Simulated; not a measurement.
# One crystal, many levels of theory: SnC (honeycomb monolayer)

Wanted: a ladder of band gaps for SnC (honeycomb monolayer), cheapest first.

Calculated with an electronic-structure code; density functionals, hybrids and G0W0, plane waves, PAW.

### Step 1. The starting structure

The cell holds 2 atoms: 1 Sn and 1 C. Its edges and angles: a = 3.556 Å, b = 3.556 Å, c = 23.200 Å, α = 90.0°, β = 90.0°, γ = 120.0°. Vacuum lies along c.

The structure was relaxed with PBEsol-D3(BJ). The runs that relaxed it are not among those shown. The Coulomb interaction is cut off across the vacuum.

### Step 2. PBEsol on the 6×6×1 mesh

The cheap functional maps the bands first; the places of the edges decide which points the dearer methods must see.

This step: DFT, PBEsol, plane waves, PAW; PAW set soft_1.

The input, input.yaml:

```yaml
crystal:
  lattice:
    - [3.5557480248, 0.0, 0.0]
    - [-1.7778740124, 3.0793681189, 0.0]
    - [0.0, 0.0, 23.2]
  atoms:
    - { symbol: Sn, position: [0.3333333333, 0.6666666667, 0.5] }
    - { symbol: C, position: [0.6666666667, 0.3333333333, 0.5] }
  periodic: [true, true, false]
kpoints:
  mp_grid: { grid: [6, 6, 1] }
  band_path:
    path:
      - [0, 0, 0]
      - [0.5, 0, 0]
      - [0.3333333333333, 0.3333333333333, 0]
      - [0, 0, 0]
    npoints: 10
hamiltonian:
  xc: pbesol
  pseudopotentials: { kind: paw, paw: { folder: soft_1 }, xc_functional: pbe }
scf:
  occupations: { method: fermi_dirac, width: 0.02 }
  n_extra_bands: 4
output:
  eigenvalues: true
  write_density: true
  write_potential: true
  elf: true
  volumetric_format: npy
```

The run is started by

```
dft run input.yaml --threads 4 --pin off --max-ram 17510MiB --backend cpu --events-out ev --progress --plain --runs-dir out
```

Numbers of over 12 decimals in the logs are rounded to 6 here.

Output:

```text
scf.n_extra_bands = 4 over 9 filled bands (N_el = 18.0): the run solves 13 bands
Engine: dft, aarch64-unknown-linux-gnu
Pseudopotentials: kind: paw
Pseudopotential: Sn, paw, valence charge 14, recommended cutoff 420 eV (normal), soft_1/Sn.paw
Pseudopotential: C, paw, valence charge 4, recommended cutoff 420 eV (normal), soft_1/C.paw
Functional definition: PBEsol
  exchange = pbesol_x
  correlation = pbesol_c
Crystal: 2 atoms, lattice volume = 254.027 Å³
Basis set: ecut = 420 eV, 4907 PW (Γ)
Bands: 13, of which v1, the nominal top of the filled ones, is band 9 counted from 1 (8 counted from 0)
Symmetry: 12 space group operations
Space group: P-6m2 (ITA 187), of the structure as read, at distance tolerance 6.3e-5 Å
k-points: 7 of 36 (time reversal used)
Non-local potential: Sn, projectors of the file, l = 0: 2, l = 1: 2, l = 2: 2, l = 3: 1
Non-local potential: C, projectors of the file, l = 0: 2, l = 1: 2, l = 2: 1
PAW form: soft (Blöchl's): semilocal exchange-correlation on the pseudo side does not see the compensation charge
PAW frozen core: Sn, regenerated for the run's functional, and the local potential with it (the file was generated under x = pbe(κ = 0.804, μ = 0.219515), c = pbe(β = 0.066725))
PAW frozen core: C, regenerated for the run's functional, and the local potential with it (the file was generated under x = pbe(κ = 0.804, μ = 0.219515), c = pbe(β = 0.066725))
PAW one-centre angular grid: Sn, 590 points (default); XC on 64 Gauss nodes
PAW one-centre angular grid: C, 110 points (default); XC on 64 Gauss nodes
Initial density: superposition of atomic densities (neutral atoms: chi_scale 0, normalization atom)
Initial wavefunctions: pseudopotential atomic-orbital guess
Functional: x = pbesol(κ = 0.804, μ = 0.123457), c = pbesol(β = 0.046)
SCF iter   1: F=—  HF=-6196.218513 eV  |F-HF|=—  |Δ(HF+E_count)|=         —  Δρ=4.52e-2  dr2=9.25e0  ethr=3.10e-3  ⟨swp⟩=11.9  Hψ=878  notcnv=0
preconditioner: auto → none  [insulator: Δε(μ)=2.291 eV  Ē_g=18.774 eV  σ=0.020 eV  W_gap=1.00  n_scr=12 (ndim 8)  ℏωp=9.9 eV  f_vac=0.771  D(μ)=0.00/eV (n_scr^D=0)  ε∞_Penn≈1.3]
SCF iter   2: F=—  HF=-6194.739313 eV  |F-HF|=—  |Δ(HF+E_count)|=    1.48e0  Δρ=3.39e-2  dr2=3.74e0  ethr=3.10e-3  ⟨swp⟩=5.1  Hψ=347  notcnv=0
SCF iter   3: F=—  HF=-6193.800975 eV  |F-HF|=—  |Δ(HF+E_count)|=   9.38e-1  Δρ=6.50e-3  dr2=7.24e-2  ethr=3.10e-3  ⟨swp⟩=4.1  Hψ=271  notcnv=0
SCF iter   4: F=—  HF=-6193.793619 eV  |F-HF|=—  |Δ(HF+E_count)|=   7.36e-3  Δρ=2.38e-3  dr2=1.33e-2  ethr=4.02e-4  ⟨swp⟩=4.1  Hψ=209  notcnv=0
SCF iter   5: F=—  HF=-6193.789141 eV  |F-HF|=—  |Δ(HF+E_count)|=   4.48e-3  Δρ=7.94e-4  dr2=1.53e-3  ethr=7.41e-5  ⟨swp⟩=3.6  Hψ=200  notcnv=0
SCF iter   6: F=—  HF=-6193.788809 eV  |F-HF|=—  |Δ(HF+E_count)|=   3.33e-4  Δρ=1.14e-4  dr2=2.35e-5  ethr=8.51e-6  ⟨swp⟩=3.1  Hψ=202  notcnv=0
SCF iter   7: F=—  HF=-6193.788804 eV  |F-HF|=—  |Δ(HF+E_count)|=   4.63e-6  Δρ=5.12e-5  dr2=5.59e-6  ethr=1.31e-7  ⟨swp⟩=3.3  Hψ=231  notcnv=0
SCF iter   8: F=—  HF=-6193.788802 eV  |F-HF|=—  |Δ(HF+E_count)|=   2.12e-6  Δρ=1.67e-5  dr2=6.05e-7  ethr=3.11e-8  ⟨swp⟩=2.9  Hψ=174  notcnv=0
SCF iter   9: F=-6193.788802 eV  HF=-6193.788802 eV  |F-HF|=2.14e-8  |Δ(HF+E_count)|=   2.37e-7  Δρ=4.30e-6  dr2=3.51e-8  ethr=5.56e-10  ⟨swp⟩=6.7  Hψ=486  notcnv=0
SCF 1 converged in 9 iterations: F = -6193.788802 eV  dr2 = 3.51e-8
[...]
NSCF: frozen V_eff on 31 k-points
WARN: The output density's exchange-correlation potential varies sharply where the density is thin. Do not read a vacuum level from v_tot or v_xc, or from such a field of the output density. On a cell that repeats whose density bears no net charge and no dipole along the vacuum's axis use v_es (v_loc + v_h of the components); under efield.dipole_correction with no amplitude use v_es + v_field, which holds any externa [...]
SCF converged after 9 iterations
Free energy (F): -6193.788802 eV
Harris-Foulkes:  -6193.788802 eV  (|F-HF|=2.14e-8)
Internal energy: -6193.788802 eV  (E = F + TS)
E sigma→0 (E₀):  -6193.788802 eV
Fermi energy:    -4.027087 eV
--- Per-component energies (eV) ---
  E_band       = -333.490796
  E_kinetic    = 252.455568
  E_local      = -15032.640084  (includes V_loc(G=0)·N_el)
  E_nonlocal   = 170.999781
  E_hartree    = 7372.355086
  E_xc         = -169.468039
  E_vxc        = -135.722509  (∫ρ·V_xc dr)
  E_paw        = -4393.308145  (= ΣΔE_a)
  E_vpaw       = -333.293441  (= ΣTr[D̂ρ^β])
  E_aug_tail   = 0.000322  (compensation charges beyond the density's cutoff)
  E_ewald      = 5605.510768
  E_core_change = 0.305940  (= ΣΔE_core)
  E_smearing   = -0.000000  (= −TS)
  E_closure    = 0.000000  (closes the sum)
  Σ components = -6193.788802   (vs F -6193.788802, Δ=0.00e0)
--- Band table (eV; the first three rows and the last of 7) ---
  k-point 0: bands = [... 5 lower, -17.0771, -7.6958, -5.2198, -5.2198, -3.4537, -0.5281 (-0.5325°), -0.5072, 0.6082]
  k-point 1: bands = [... 5 lower, -16.7155, -7.3637, -7.2827, -5.8387, -2.2308, -0.3495 (-0.3505°), -0.0228, 0.8018]
  k-point 2: bands = [... 5 lower, -15.6725, -10.2559, -6.8075, -6.1621, -1.6973, -1.1998, 0.6754, 1.6387]
  k-point 6: bands = [... 5 lower, -14.1019, -11.8351, -9.3818, -4.6143, -2.5402, 0.7164, 1.7690, 2.7285]
  ° read free of the cell's end (the report's vacuum.weakly_bound_levels)
```

Run time: 2.3 s. Hardware: 4 threads of Arm Neoverse V1, shared host; peak memory 0.48 GiB; 8.1 s of CPU time.

The column dr2 measures how far the density is from self-consistency, as an energy; F and HF (Harris–Foulkes) agree once it is small.

This step gave:

| Item | Value |
| --- | --- |
| filled bands | 9 |
| gap | 1.161 eV |
| valence top at | K |
| conduction bottom at | Γ |
| least direct gap | 1.766 eV |
| cell height | 23.2 Å |
| thickness between outer atoms | 0 Å |
| ionisation potential (top face) | 4.614 eV |
| electron affinity (top face) | 3.454 eV |

The gap is indirect, with the least direct gap 0.61 eV higher.

### Step 3. PBEsol+SOC on the 6×6×1 mesh

Spin-orbit coupling can split or shift the edges; a non-collinear run measures by how much.

This step: DFT, PBEsol with spin-orbit coupling, plane waves, PAW; PAW set soft_1.

input.yaml, the sections that differ from step 2:

```yaml
kpoints:
  mp_grid: { grid: [6, 6, 1] }
  band_path:
    path: [[0.0, 0.0, 0.0], [0.5, 0.0, 0.0], [0.3333333333, 0.3333333333, 0.0]]
    npoints: 1
hamiltonian:
  xc: pbesol
  pseudopotentials: { kind: paw_fr, paw: { folder: soft_1 }, xc_functional: pbe }
scf:
  occupations: { method: fermi_dirac, width: 0.02 }
  n_extra_bands: 8
magnetization:
  noncollinear: true
  spin_orbit: true
# crystal, output: as in step 2
```

Output:

```text
[...]
non-collinear run that drives no moment, with spin-orbit: no starting moment large enough to seed its density (crystal.atoms[].spin), no starting occupations that ask for one, no magnetisation constraint and no magnetic field, so the semilocal B_xc is pinned to zero
Crystal: 2 atoms, lattice volume = 254.027 Å³
Basis set: ecut = 420 eV, 4907 PW (Γ)
Bands: 26, of which v1, the nominal top of the filled ones, is band 18 counted from 1 (17 counted from 0)
Symmetry: 12 space group operations + 12 with time reversal
[...]
k-points: 7 of 36 (time reversal used)
Projection manifold: j_resolved (fully-relativistic pseudo-atomic orbitals)
[...]
SCF iter   1: F=—  HF=-6198.299078 eV  |F-HF|=—  |Δ(HF+E_count)|=         —  Δρ=4.51e-2  dr2=9.19e0  dr2_m=0.00e0 (ungated)  ethr=3.10e-3  |M|=0.00e0 ∫|m|=0.00e0 μB  |m|>n=0.0e0 m-floor=0.0e0 τ_xc=0.0e0  β_m=0.30  ⟨swp⟩=17.4  Hψ=1896  notcnv=0
[...]
SCF converged after 8 iterations
Magnetization: |M| = 0.0000 μB,  M = (+0.0000, +0.0000, +0.0000) μB
Absolute magnetization: 0.0000 μB (∫|m|)
  site 0: m = (+0.0000, +0.0000, +0.0000) μB, |m| = 0.0000 μB  (R = 0.85 Å)
  site 1: m = (+0.0000, +0.0000, +0.0000) μB, |m| = 0.0000 μB  (R = 0.85 Å)
Free energy (F): -6195.884234 eV
[...]
Internal energy: -6195.884234 eV  (E = F + TS)
E sigma→0 (E₀):  -6195.884234 eV
Fermi energy:    -4.025954 eV
[...]
--- Band table (eV; the first three rows and the last of 7) ---
  k-point 0: bands = [... 14 lower, -5.2874, -5.2874, -5.1659, -5.1659, -3.4507, -3.4507, -0.5262 (-0.5306°), -0.5262 (-0.5306°), ... 4 higher]
  k-point 1: bands = [... 14 lower, -7.2512, -7.2512, -5.8409, -5.8409, -2.2309, -2.2309, -0.3520 (-0.3530°), -0.3520 (-0.3530°), ... 4 higher]
  k-point 2: bands = [... 14 lower, -6.8279, -6.8279, -6.1558, -6.1558, -1.7024, -1.7024, -1.1985, -1.1985, ... 4 higher]
  k-point 6: bands = [... 14 lower, -9.5110, -9.2717, -4.6229, -4.6095, -2.5574, -2.5456, 0.7161, 0.7200, ... 4 higher]
  ° read free of the cell's end (the report's vacuum.weakly_bound_levels)
```

The job ended after 6.8 s (4 threads; peak memory 0.85 GiB; 25 s of CPU time).

Numbers from this step:

| Property | Result |
| --- | --- |
| gap | 1.159 eV |
| valence top at | K |
| conduction bottom at | Γ |
| least direct gap | 1.715 eV |
| cell height | 23.2 Å |
| thickness between outer atoms | 0 Å |
| ionisation potential (top face) | 4.609 eV |
| electron affinity (top face) | 3.451 eV |

The gap is that of PBEsol.

### Step 4. HSE06 on the 6×6×1 mesh

HSE06 mixes in a quarter of exact exchange at short range. Exchange couples all pairs of k points, which makes a full band path dear, so levels are read on the mesh and at chosen points.

This step: DFT, HSE06, plane waves, PAW; PAW set soft_1.

input.yaml, the sections that differ from step 3:

```yaml
hamiltonian:
  xc: hse06
  pseudopotentials: { kind: paw, paw: { folder: soft_1 } }
scf:
  occupations: { method: fixed }
  n_extra_bands: 4
# crystal, kpoints, output: as in step 3
# magnetization: removed
```

Output:

```text
[...]
davidson cushion auto → on  (no smearing: the cushion is to keep the highest requested band from converging to the state above it; pin scf.eigensolver.cushion to override)
Crystal: 2 atoms, lattice volume = 254.027 Å³
Basis set: ecut = 420 eV, 4907 PW (Γ)
Bands: 13, of which v1, the nominal top of the filled ones, is band 9 counted from 1 (8 counted from 0)
Symmetry: 12 space group operations
[...]
k-points: 7 of 36 (time reversal used)
[...]
--- Band table (eV; the first three rows and the last of 7) ---
  k-point 0: bands = [... 5 lower, -18.7139, -8.3171, -5.5783, -5.5783, -2.9170, -0.3743, -0.3644, 0.7530]
  k-point 1: bands = [... 5 lower, -18.3208, -7.8514, -7.8379, -6.2421, -1.7277, -0.0713, 0.2007, 1.0229]
  k-point 2: bands = [... 5 lower, -17.2000, -11.0171, -7.2926, -6.5920, -1.0647, -0.6629, 0.9462, 1.7028]
  k-point 6: bands = [... 5 lower, -15.5981, -12.6474, -10.0576, -4.9113, -2.0834, 1.6068, 2.2067, 3.3784]
  the weakly bound empty levels are not read free of the cell's end (exact_exchange)
[key lines of the parts left out:]
Free energy (F): -6276.635854 eV
Fermi energy:    -4.911290 eV
```

Elapsed: 33 s, on 4 threads; peak memory 2.7 GiB; 2.1 min of CPU time.

Numbers from this step:

- gap: 1.994 eV
- valence top at: K
- conduction bottom at: Γ
- least direct gap: 2.661 eV
- ionisation potential (top face): 4.911 eV
- electron affinity (top face): 2.917 eV

The gap stands +0.83 eV against PBEsol.

### Step 5. G0W0@PBEsol, 6×6×1 mesh, 302 empty bands, screening to 65 eV, PAW set soft_1 files

G0W0 replaces the xc potential by the self-energy, built once from these orbitals. Only a window of levels is corrected, while the sums run over the empty bands that the input names. This step takes PAW set soft_1 files.

This step: G0W0 on PBEsol, plane waves, PAW; PAW set soft_1.

The input, input.yaml:

```yaml
crystal:
  lattice:
    - [3.5557480248, 0.0, 0.0]
    - [-1.7778740124, 3.0793681189, 0.0]
    - [0.0, 0.0, 23.2]
  atoms:
    - { symbol: Sn, position: [0.3333333333, 0.6666666667, 0.5] }
    - { symbol: C, position: [0.6666666667, 0.3333333333, 0.5] }
  periodic: [true, true, false]
kpoints:
  mp_grid: { grid: [6, 6, 1] }
hamiltonian:
  xc: pbesol
  pseudopotentials: { kind: paw, paw: { folder: soft_1 }, xc_functional: pbe }
scf:
  occupations: { method: fixed }
  convergence: { dr2_threshold: 1.0e-10 }
gw:
  n_empty_bands: 302
  ecut_chi: 65.0
  qp_bands: [v2, c2]
  qp_kpoints: band_edges
  screening: { model: contour_deformation }
```

Output:

```text
[...]
Crystal: 2 atoms, lattice volume = 254.027 Å³
Basis set: ecut = 420 eV, 4907 PW (Γ)
Bands: 13, of which v1, the nominal top of the filled ones, is band 9 counted from 1 (8 counted from 0)
Symmetry: 12 space group operations
[...]
k-points: 7 of 36 (time reversal used)
[...]
1    11     -0.3496    -3.7368    -2.8187    -6.9657  0.7360     0.0655     0.0604  root
[...]
6     8     -9.3819   -17.1110     3.2799   -13.4151  0.6292    -9.8147    -9.7979  root
     6     9     -4.6145   -15.4657     1.5217   -13.6021  0.6914    -4.9614    -4.9563  root
     6    10     -2.5403    -6.9125    -3.2160   -10.6356  0.7306    -2.0210    -2.0333  root
     6    11      0.7163    -8.6829    -4.9480   -14.4767  0.6522     1.6231     1.5621  root
[key lines of the parts left out:]
SCF converged after 11 iterations
Free energy (F): -6193.788802 eV
Fermi energy:    -4.614515 eV
```

Run time: 82 s. Hardware: 4 threads; peak memory 2.1 GiB; 5.3 min of CPU time.

Numbers from this step:

| Item | Value |
| --- | --- |
| bands summed | 311 |
| plane waves in the screening matrix | 313 |
| G0W0 gap on the mesh | 2.275 eV |
| k of the valence top | 0.3333, 0.3333, 0 |
| k of the conduction bottom | 0, 0, 0 |
| starting gap on the mesh | 1.161 eV |
| least direct G0W0 gap on the computed points | 2.825 eV |

The gap on the mesh goes from 1.16 eV to 2.27 eV, a correction of +1.11 eV. Between the two edge states, bare exchange in place of the xc potential would open the gap by 5.91 eV, and correlation takes back 4.80 eV.

### Step 6. Gap and cost by level

Times are wall times on 4 threads of Arm Neoverse V1, shared host, good to a factor of about two. G0W0 rows are gaps on the mesh, lowered by the amount that the mesh misses the start's edges, a rough step that assumes the same correction there, and left as they are where G0W0 moved an edge. Each GW time includes its own self-consistent start, and the row with a band path holds that path's cost.

```tsv
level	mesh	empty bands, cutoff	gap (eV)	least direct gap (eV)	time
PBEsol	6×6×1	-	1.16	1.77	2.3 s
PBEsol+SOC	6×6×1	-	1.16	1.72	6.8 s
HSE06	6×6×1	-	1.99	2.66	33 s
G0W0@PBEsol	6×6×1	302, 65 eV	2.27	-	82 s
```

### Step 7. Summary of results

| Item | Value |
| --- | --- |
| PBEsol | 1.16 eV |
| PBEsol+SOC | 1.16 eV |
| HSE06 | 1.99 eV |
| G0W0@PBEsol | 2.27 eV (311 bands) |
| how G0W0 is read | gap on the mesh, lowered by the amount that the mesh misses the start's edges, a rough step that assumes the same correction there |
| known limits | not at the basis limit; coarse mesh for a sheet; no spin-orbit coupling |

No functional comes within 0.25 eV of G0W0@PBEsol. Of the functionals, HSE06 lies nearest G0W0@PBEsol (−0.28 eV), at 0.41 times its time. Spin-orbit coupling changes the PBEsol gap by −0.002 eV; only rows marked SOC hold it. Bands and cutoff are finite, so the gap is not at the basis limit. The miss can reach some tenths of an eV and take either sign; the mesh is an error of its own. The mesh in the plane is coarse for a sheet; gap and any exciton binding can still move on denser ones.

[Paths, hosts, dates, memory and timing lines, banners, echoed tables and standing remarks are left out of the program output.]

[Logs are printed without paths, hosts, clocks, repeated set-up lines and the standing remarks that a program may print on its own settings, such as how far it seeks lower states.]

[Runs of the session that timed out or met a known fault of the program may be left out.]

[Cells called generated may have been cut or substituted from an entry of the Crystallography Open Database or the Materials Project.]

[Hosts, paths, dates, database ids (printed as entryN), source tags and the programs' standing remarks are cut or masked in the printed files.]
